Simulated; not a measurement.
## PtSeS monolayer, Janus: modes against uniaxial strain along a, the zigzag direction, with the width clamped

Wanted: the shifts of the zone-centre modes of PtSeS monolayer, Janus with strain.

Main program and level: unnamed code; DFT PBEsol, scalar-relativistic, plane waves, PAW; PAW set soft_1.

## 1. Set-up

The cell holds 3 atoms: 1 Pt, 1 S and 1 Se. Its edges and angles: a = 3.650 Å, b = 3.650 Å, c = 30.000 Å, α = 90.0°, β = 90.0°, γ = 120.0°. Vacuum lies along c. The height across the vacuum is the one that the program set for its solve, not the one typed.

## 2. A rough relaxation first

A rough relaxation comes first, because large forces or stress need no tight tolerances yet. The program lengthens the typed cell of 20.0 Å along the normal to 30.0 Å, as its cut-off of the electrostatics needs, and moves no atom.

File input.yaml:

```yaml
crystal:
  lattice:
    - [3.65, 0.0, 0.0]
    - [-1.825, 3.16099, 0.0]
    - [0.0, 0.0, 20.0]
  atoms:
    - { symbol: Pt, position: [0.0, 0.0, 0.5] }
    - { symbol: S, position: [0.333333, 0.666667, 0.575] }
    - { symbol: Se, position: [0.666667, 0.333333, 0.42] }
  periodic: [true, true, false]
kpoints:
  mp_grid: { grid: [6, 6, 1] }
hamiltonian:
  xc: pbesol
  pseudopotentials: { kind: paw, paw: { folder: soft_1 }, xc_functional: pbe }
scf:
  occupations: { method: gaussian, width: 0.1 }
output:
  forces: true
  stress: true
  eigenvalues: true
relax:
  adjacent_minimum: "off"
  f_tol: 0.05
  max_steps: 80
  cell: { stress_2d_tol: 0.02 }
```

Launch:

```console
$ dft run input.yaml --threads 4 --pin off --max-ram 16384MiB --backend cpu --events-out ev --progress --plain --runs-dir out
```

Numbers of over 12 decimals in the logs are rounded to 6 here.

The log of the run:

```text
[...]
F+E_penalty+E_count = -18695.60071576 eV   max|allowed force component| = 2.587e-3 eV/Å   (the final SCF, on the basis selected at the relaxed cell)
  cell:  # Å, volume = 340.0218 Å³
    - [3.617658, 0.0, 0]
    - [-1.808829, 3.132983, 0]
    - [0, 0, 30.0]
  atoms:
    - { symbol: Pt, position: [1.0990821342180623e-19, 0, 0.333695] }
    - { symbol: S, position: [0.333333, 0.666667, 0.373387] }
    - { symbol: Se, position: [0.666667, 0.333333, 0.289585] }
[key lines of the parts left out:]
SCF converged after 10 iterations
Free energy (F): -18695.600716 eV
Fermi energy:    -5.148018 eV
P = ½ c Tr σ = -0.0003 N/m
```

The job ended after 11 s (4 threads of Arm Neoverse V2, shared host; peak memory 0.64 GiB; 41 s of CPU time).

Relaxation path:

| step | energy less that of the first step (eV) | largest force component (eV/Å) | volume (Å³) |
| --- | --- | --- | --- |
| 1 | 0.0000 | 2.9513 | 346.13 |
| 2 | -0.8820 | 1.2604 | 341.22 |
| 3 | -0.9750 | 0.5872 | 336.75 |
| 4 | -1.0005 | 0.0574 | 340.18 |
| 5 | -1.0008 | 0.0026 | 340.02 |
| 6* | -1.0005 | 0.0026 | 340.02 |

Relaxation steps marked * repeat the geometry before them on a plane-wave basis chosen anew for their cell, so energy and pressure can jump there.

Forces are held to the 6 operations that the run works with; a distortion that breaks them can't arise in this run.

| cell as run | before | after | change |
| --- | --- | --- | --- |
| a (Å) | 3.650 | 3.618 | -0.9 % |
| b (Å) | 3.650 | 3.618 | -0.9 % |

The atoms that moved most (Å, along periodic axes as changes of fractional coordinates times the final cell, across vacuum about the mean position):

| atom | dx | dy | dz | length |
| --- | --- | --- | --- | --- |
| S2 | 0.000 | 0.000 | -0.298 | 0.298 |
| Se3 | 0.000 | 0.000 | 0.288 | 0.288 |
| Pt1 | 0.000 | 0.000 | 0.011 | 0.011 |

The relaxed structure:

```xyz
3
Lattice="3.6177 0.0000 0.0000 -1.8088 3.1330 0.0000 0.0000 0.0000 30.0000" Properties=species:S:1:pos:R:3
Pt    0.0000    0.0000   10.0108
S     0.0000    2.0887   11.2016
Se    1.8088    1.0443    8.6875
```

A gap read on the k-mesh alone can miss the band edges.

This step gave:

```
gap on the k-mesh : 1.692 eV
area per atom     : 3.778 Å²
```

The relaxation ends with a largest force component of 0.0026 eV/Å.

## 3. Relaxation

Harmonic phonons are second derivatives at a point where the forces vanish, and they are wanted at zero stress, so atoms and cell are relaxed first.

File input.yaml:

```yaml
crystal:
  lattice:
    - [3.617657544, 0.0, 0.0]
    - [-1.808828772, 3.1329833353, 0.0]
    - [0.0, 0.0, 30.0]
  atoms:
    - { symbol: Pt, position: [0.0, 0.0, 0.3336946705] }
    - { symbol: S, position: [0.3333333333, 0.6666666667, 0.3733870148] }
    - { symbol: Se, position: [0.6666666667, 0.3333333333, 0.2895849814] }
  periodic: [true, true, false]
kpoints:
  mp_grid: { grid: [9, 9, 1] }
hamiltonian:
  xc: pbesol
  pseudopotentials: { kind: paw, paw: { folder: soft_1 }, xc_functional: pbe }
scf:
  occupations: { method: gaussian, width: 0.02 }
output:
  forces: true
  stress: true
  eigenvalues: true
  write_density: true
  write_potential: true
  elf: true
  volumetric_format: npy
relax:
  adjacent_minimum: "off"
  f_tol: 0.005
  max_steps: 80
  cell: { stress_2d_tol: 0.02 }
```

The log of the run:

```text
[...]
Crystal: 3 atoms, lattice volume = 340.022 Å³
Basis set: ecut = 420 eV, 6581 PW (Γ), exchange–correlation on 50×50×432 points (8 copies of the dense FFT grid, shifted against one another)
Bands: 24, of which v1, the nominal top of the filled ones, is band 20 counted from 1 (19 counted from 0)
Symmetry: 6 space group operations
[...]
k-points: 12 of 81 (time reversal used)
[...]
SCF iter   1: F=—  HF=-18696.725228 eV  |F-HF|=—  |Δ(HF+E_count)|=         —  Δρ=3.78e-2  dr2=5.72e0  ethr=3.10e-3  ⟨swp⟩=16.5  Hψ=2376  notcnv=0
[...]
SCF iter  10: F=-18695.600397 eV  HF=-18695.600397 eV  |F-HF|=4.57e-8  |Δ(HF+E_count)|=   5.88e-7  Δρ=3.35e-6  dr2=7.96e-8  ethr=2.50e-10  ⟨swp⟩=20.5  Hψ=3581  notcnv=0
SCF 1 converged in 10 iterations: F = -18695.600397 eV  dr2 = 7.96e-8
[...]
relax step   1: F+E_penalty+E_count = -18695.60039665 eV  Δ(F+E_penalty+E_count) = +0.000e0 eV  max|allowed force component| = 1.387e-2 eV/Å  Δτ_max = 0.0000 Å  P = -0.017 N/m  Ω = 340.022 Å³  fix = [c, alpha, beta]  reactions: c -0.000 N/m  (10 SCF iters, dr2 threshold 1.00e-7 eV, accepted)
Crystal: 3 atoms, lattice volume = 339.725 Å³
Basis set: ecut = 420 eV, 6569 PW (Γ), exchange–correlation on 50×50×432 points (8 copies of the dense FFT grid, shifted against one another)
[...]
SCF iter   8: F=-18695.600431 eV  HF=-18695.600431 eV  |F-HF|=4.51e-10  |Δ(HF+E_count)|=  2.55e-11  Δρ=3.03e-7  dr2=5.51e-10  ethr=3.01e-11  ⟨swp⟩=15.6  Hψ=2581  notcnv=0
SCF 2 converged in 8 iterations: F = -18695.600431 eV  dr2 = 5.51e-10
relax step   2: F+E_penalty+E_count = -18695.60043059 eV  Δ(F+E_penalty+E_count) = -3.393e-5 eV  max|allowed force component| = 7.925e-3 eV/Å  Δτ_max = 0.0025 Å  P = -0.026 N/m  Ω = 339.725 Å³  energy of the carried Pulay correction = +1.364e-5 eV  fix = [c, alpha, beta]  reactions: c -0.000 N/m  (8 SCF iters, dr2 threshold 1.20e-8 eV, accepted)
Crystal: 3 atoms, lattice volume = 339.722 Å³
[...]
SCF iter   5: F=-18695.600435 eV  HF=-18695.600435 eV  |F-HF|=9.28e-10  |Δ(HF+E_count)|=   3.09e-9  Δρ=1.16e-6  dr2=3.73e-9  ethr=9.81e-12  ⟨swp⟩=12.8  Hψ=2784  notcnv=0
SCF 3 converged in 5 iterations: F = -18695.600435 eV  dr2 = 3.73e-9
relax step   3: F+E_penalty+E_count = -18695.60043521 eV  Δ(F+E_penalty+E_count) = -4.626e-6 eV  max|allowed force component| = 6.960e-4 eV/Å  Δτ_max = 0.0006 Å  P = -0.004 N/m  Ω = 339.722 Å³  energy of the carried Pulay correction = +1.377e-5 eV  fix = [c, alpha, beta]  reactions: c -0.000 N/m  (5 SCF iters, dr2 threshold 3.93e-9 eV, accepted)
[...]
SCF iter   9: F=-18695.600419 eV  HF=-18695.600419 eV  |F-HF|=9.46e-11  |Δ(HF+E_count)|=  2.91e-11  Δρ=1.38e-8  dr2=3.92e-13  ethr=1.00e-12  ⟨swp⟩=8.8  Hψ=1864  notcnv=0
SCF 4 converged in 9 iterations: F = -18695.600419 eV  dr2 = 3.92e-13
relax step   4: F+E_penalty+E_count = -18695.60041875 eV  Δ(F+E_penalty+E_count) = +1.646e-5 eV  max|allowed force component| = 7.109e-4 eV/Å  Δτ_max = 0.0000 Å  P = -0.004 N/m  Ω = 339.722 Å³  fix = [c, alpha, beta]  reactions: c -0.000 N/m  stress off target by 4.42e-3 N/m on what of the cell is left free  SCF on the basis re-selected at this cell (its energy is not comparable with the rows above)  (9 SCF iters)
[...]
WARN: The output density's exchange-correlation potential varies sharply where the density is thin. Do not read a vacuum level from v_tot or v_xc, or from such a field of the output density. On a cell that repeats whose density bears no net charge and no dipole along the vacuum's axis use v_es (v_loc + v_h of the components); under efield.dipole_correction with no amplitude use v_es + v_field, which holds any externa [...]
SCF converged after 9 iterations
Free energy (F): -18695.600419 eV
[...]
Internal energy: -18695.600419 eV  (E = F + TS)
E sigma→0 (E₀):  -18695.600419 eV
Fermi energy:    -5.219311 eV
[...]
--- Forces (eV/Å), atoms counted from 1 ---
  atom   1  Pt    -0.00000000     0.00000000    -0.00031193
  atom   2  S     -0.00000000     0.00000000    -0.00039873
  atom   3  Se     0.00000000    -0.00000000     0.00071103
  max |Σ_I F_I| component: 3.76e-7 eV/Å
--- 2D stress c σ (N/m, compression-positive) ---
       -0.004418      -0.000000      -0.000000
       -0.000000      -0.004418      -0.000000
       -0.000000      -0.000000      -0.000000
  P = ½ c Tr σ = -0.0044 N/m
--- Band table (eV; the first three rows and the last of 12) ---
  k-point 0: bands = [... 16 lower, -7.1947, -6.5941, -6.1457, -6.1457, -2.8255, -2.8255, -1.1476, -0.4200]
  k-point 1: bands = [... 16 lower, -7.5910, -6.5389, -6.1200, -6.0151, -3.6171, -3.0315, -0.8011, -0.0248]
  k-point 2: bands = [... 16 lower, -8.1470, -6.4731, -6.2973, -6.0805, -4.4620, -3.2742, -0.1581, 0.1588]
  k-point 11: bands = [... 16 lower, -8.7661, -8.2346, -7.0404, -6.7608, -4.3034, -3.7922, 0.4731, 2.4641]
--- Relaxed structure (3 steps of the walk, 3 accepted, 1 SCFs on fresh bases) ---
[...]
cell:  # Å, volume = 339.7223 Å³
    - [3.616064, 0.0, 0]
    - [-1.808032, 3.131603, 0]
    - [0, 0, 30.0]
  atoms:
    - { symbol: Pt, position: [0, 0, 0.333708] }
    - { symbol: S, position: [0.333333, 0.666667, 0.373438] }
    - { symbol: Se, position: [0.666667, 0.333333, 0.289521] }
```

The job ended after 12 s (4 threads; peak memory 0.66 GiB).

Little changed from the start: no atom moved by 0.005 Å and no cell edge by 0.1 %.

This step gave:

* gap on the k-mesh: 1.515 eV
* area per atom: 3.775 Å²

Electrostatic potential energy in the ac plane at fractional y = 0.333, with atoms of Se within 0.2 Å of it. With pseudopotentials it is smooth inside the atoms' cores, unlike the true potential.

Ten even steps from '_' (-11 eV) to '@' (0 eV), each cell a mean:
```
@@@@@@@@@@@@@@@@@@@@@@@@@@@@
@@@@@@@@@@@@@@@@@@@@@@@@@@@@
@@@@@@@@@@@@@@@@@@@@@@@@@@@@
@@@@@@@@@@@@@@@@@@@@@@@@@@@@
@@@@@@@@@@@@@@@@@@@@@@@@@@@@
@@@@@@@@@@@@@@@@@@@@@@@@@@@@
@@@@@@@@@@@@@@@@@@@@@@@@@@@@
@@@@@@@@@@@@@@@@@@@@@@@@@@@@
@@@@@@@@@@@@@@@@@@@@@@@@@@@@
@@@@@@@@@@@@@@@@@@@@@@@@@@@@
@@@@@@@@@@@@@@@@@@@@@@@@@@@@
@@@@@@@@@@@@@@@@@@@@@@@@@@@@
@@@@@@@@@@@@@@@@@@@@@@@@@@@@
@@@@@@@@@@@@@@@@@@@@@@@@@@@@
****++++**##%%%%%%@@@@%%%%##
::______::==**##########**++
----------::____::--::____..
**##%%%%##==::..::--::__..--
@@@@@@@@@@@@%%%%%%%%%%%%%%@@
@@@@@@@@@@@@@@@@@@@@@@@@@@@@
@@@@@@@@@@@@@@@@@@@@@@@@@@@@
@@@@@@@@@@@@@@@@@@@@@@@@@@@@
@@@@@@@@@@@@@@@@@@@@@@@@@@@@
@@@@@@@@@@@@@@@@@@@@@@@@@@@@
```
Columns run along a (3.6 Å; values clipped at the 3rd and 97th percentile), rows up along c (30.0 Å). Atoms in or near the plane, at fractional coordinates: Se at (0.67, 0.29).

Valence density in the ac plane at fractional y = 0.333, with atoms of Se within 0.2 Å of it. It is the smooth field of the valence electrons, not physical close to the nuclei.

Ten steps, logarithmic in the rise over the least value, from '0' (0 e/Å³) to '9' (13 e/Å³), each cell a mean:
```
00000000000000
00000000000000
00000000000000
00000000000000
00000000000000
00000000000000
00000000000000
00000000000000
00000000000000
00000000000000
00000000000000
00000000000000
00000000000000
00000000000000
12222100000001
33333211111112
22222335899643
11001234798632
00000000000000
00000000000000
00000000000000
00000000000000
00000000000000
00000000000000
```
Columns run along a (3.6 Å), rows up along c (30.0 Å). Atoms in or near the plane, at fractional coordinates: Se at (0.67, 0.29).

ELF in the ac plane at fractional y = 0.333, with atoms of Se within 0.2 Å of it. It is the smooth field of the valence electrons, not physical close to the nuclei.

Ten even steps from '_' (0.00) to '@' (0.79), each cell a mean:
```
____________________________
____________________________
____________________________
____________________________
____________________________
____________________________
____________________________
____________________________
____________________________
____________________________
____________________________
____________________________
____________________________
..::::::....________________
**##%%%%**==::__________..--
==++++++++--::..........::--
==------==**####**++++####**
++::__..==##@@@@@@%%%%@@@@@@
..________::==**######**++--
____________________________
____________________________
____________________________
____________________________
____________________________
```
Columns run along a (3.6 Å), rows up along c (30.0 Å). Atoms in or near the plane, at fractional coordinates: Se at (0.67, 0.29).

## 4. Tight relaxation

Phonons need small forces and stress, so the relaxation is finished with tight tolerances on 9×9×1 k points.

input.yaml, the sections that differ from step 3:

```yaml
crystal:
  lattice:
    - [3.6160635727, 0.0, 0.0]
    - [-1.8080317863, 3.1316029157, 0.0]
    - [0.0, 0.0, 30.0]
  atoms:
    - { symbol: Pt, position: [0.0, 0.0, 0.3337084217] }
    - { symbol: S, position: [0.3333333333, 0.6666666667, 0.3734376952] }
    - { symbol: Se, position: [0.6666666667, 0.3333333333, 0.2895205498] }
  periodic: [true, true, false]
scf:
  occupations: { method: fixed }
relax:
  adjacent_minimum: "off"
  f_tol: 0.001
  max_steps: 60
  cell: { stress_2d_tol: 0.002 }
# kpoints, hamiltonian, output: as in step 3
```

The log of the run:

```text
[...]
Crystal: 3 atoms, lattice volume = 339.722 Å³
Basis set: ecut = 420 eV, 6569 PW (Γ), exchange–correlation on 50×50×432 points (8 copies of the dense FFT grid, shifted against one another)
Bands: 24, of which v1, the nominal top of the filled ones, is band 20 counted from 1 (19 counted from 0)
Symmetry: 6 space group operations
[...]
k-points: 12 of 81 (time reversal used)
[...]
--- Relaxed structure (2 steps of the walk, 2 accepted, 1 SCFs on fresh bases) ---
[...]
cell:  # Å, volume = 339.7069 Å³
    - [3.615982, -2.886696136640593e-11, 0]
    - [-1.807991, 3.131532, 0]
    - [0, 0, 30.0]
  atoms:
    - { symbol: Pt, position: [0, 0, 0.333708] }
    - { symbol: S, position: [0.333333, 0.666667, 0.373438] }
    - { symbol: Se, position: [0.666667, 0.333333, 0.289521] }
[key lines of the parts left out:]
SCF converged after 11 iterations
Free energy (F): -18695.600418 eV
Fermi energy:    -5.976648 eV
P = ½ c Tr σ = 0.0004 N/m
```

Run time: 9.7 s. Hardware: 4 threads; peak memory 0.65 GiB; 36 s of CPU time.

Little changed from the start: no atom moved by 0.005 Å and no cell edge by 0.1 %.

ELF in the ac plane at fractional y = 0.000, with atoms of Pt within 0.2 Å of it. It is the smooth field of the valence electrons, not physical close to the nuclei.

Values, 24 rows by 14 columns, each cell a mean:
```
0.00 0.00 0.00 0.00 0.00 0.00 0.00 0.00 0.00 0.00 0.00 0.00 0.00 0.00
0.00 0.00 0.00 0.00 0.00 0.00 0.00 0.00 0.00 0.00 0.00 0.00 0.00 0.00
0.00 0.00 0.00 0.00 0.00 0.00 0.00 0.00 0.00 0.00 0.00 0.00 0.00 0.00
0.00 0.00 0.00 0.00 0.00 0.00 0.00 0.00 0.00 0.00 0.00 0.00 0.00 0.00
0.00 0.00 0.00 0.00 0.00 0.00 0.00 0.00 0.00 0.00 0.00 0.00 0.00 0.00
0.00 0.00 0.00 0.00 0.00 0.00 0.00 0.00 0.00 0.00 0.00 0.00 0.00 0.00
0.00 0.00 0.00 0.00 0.00 0.00 0.00 0.00 0.00 0.00 0.00 0.00 0.00 0.00
0.00 0.00 0.00 0.00 0.00 0.00 0.00 0.00 0.00 0.00 0.00 0.00 0.00 0.00
0.00 0.00 0.00 0.00 0.00 0.00 0.00 0.00 0.00 0.00 0.00 0.00 0.00 0.00
0.00 0.00 0.00 0.00 0.00 0.00 0.00 0.00 0.00 0.00 0.00 0.00 0.00 0.00
0.00 0.00 0.00 0.00 0.00 0.00 0.00 0.00 0.00 0.00 0.00 0.00 0.00 0.00
0.00 0.00 0.00 0.00 0.00 0.00 0.00 0.00 0.00 0.00 0.00 0.00 0.00 0.00
0.00 0.00 0.00 0.00 0.00 0.00 0.01 0.01 0.01 0.00 0.00 0.00 0.00 0.00
0.00 0.00 0.01 0.03 0.07 0.14 0.21 0.23 0.19 0.12 0.06 0.02 0.01 0.00
0.13 0.13 0.13 0.21 0.36 0.54 0.63 0.65 0.61 0.50 0.33 0.17 0.13 0.13
0.56 0.52 0.44 0.36 0.33 0.37 0.38 0.38 0.38 0.36 0.33 0.38 0.46 0.53
0.50 0.46 0.39 0.35 0.38 0.43 0.44 0.43 0.44 0.42 0.36 0.35 0.40 0.47
0.09 0.09 0.12 0.23 0.40 0.57 0.65 0.67 0.64 0.53 0.37 0.19 0.11 0.09
0.00 0.00 0.01 0.03 0.08 0.16 0.22 0.24 0.21 0.14 0.07 0.02 0.01 0.00
0.00 0.00 0.00 0.00 0.00 0.01 0.01 0.01 0.01 0.00 0.00 0.00 0.00 0.00
0.00 0.00 0.00 0.00 0.00 0.00 0.00 0.00 0.00 0.00 0.00 0.00 0.00 0.00
0.00 0.00 0.00 0.00 0.00 0.00 0.00 0.00 0.00 0.00 0.00 0.00 0.00 0.00
0.00 0.00 0.00 0.00 0.00 0.00 0.00 0.00 0.00 0.00 0.00 0.00 0.00 0.00
0.00 0.00 0.00 0.00 0.00 0.00 0.00 0.00 0.00 0.00 0.00 0.00 0.00 0.00
```
Columns run along a (3.6 Å), rows up along c (30.0 Å). Atoms in or near the plane, at fractional coordinates: Pt at (0.00, 0.33).

Valence density in the ac plane at fractional y = 0.000, with atoms of Pt within 0.2 Å of it. It is the smooth field of the valence electrons, not physical close to the nuclei.

Ten steps, logarithmic in the rise over the least value, from '0' (0.00 × 1e0 e/Å³) to '9' (6.42 × 1e0 e/Å³), each cell a mean:
```
00000000000000
00000000000000
00000000000000
00000000000000
00000000000000
00000000000000
00000000000000
00000000000000
00000000000000
00000000000000
00000000000000
00000000000000
00000000000000
00000000000000
22122233322212
99864333344789
98754333344678
11112233322111
00000000000000
00000000000000
00000000000000
00000000000000
00000000000000
00000000000000
```
Columns run along a (3.6 Å), rows up along c (30.0 Å). Atoms in or near the plane, at fractional coordinates: Pt at (0.00, 0.33).

Electrostatic potential energy in the ac plane at fractional y = 0.000, with atoms of Pt within 0.2 Å of it. With pseudopotentials it is smooth inside the atoms' cores, unlike the true potential.

Ten even steps from '0' (-16 eV) to '9' (0 eV), each cell a mean:
```
99999999999999
99999999999999
99999999999999
99999999999999
99999999999999
99999999999999
99999999999999
99999999999999
99999999999999
99999999999999
99999999999999
99999999999999
99999999999999
99999999999999
88888776778888
00014666653100
11124555554211
88887765677888
99999999999999
99999999999999
99999999999999
99999999999999
99999999999999
99999999999999
```
Columns run along a (3.6 Å; values clipped at the 3rd and 97th percentile), rows up along c (30.0 Å). Atoms in or near the plane, at fractional coordinates: Pt at (0.00, 0.33).

The largest force component left is 0.41 meV/Å, within the tolerances set.

[end of part 1 of 2]

[Logs are printed without paths, hosts, clocks, repeated set-up lines and the standing remarks that a program may print on its own settings, such as how far it seeks lower states.]

[Hosts, paths, dates, database ids (printed as entryN), source tags and the programs' standing remarks are cut or masked in the printed files.]
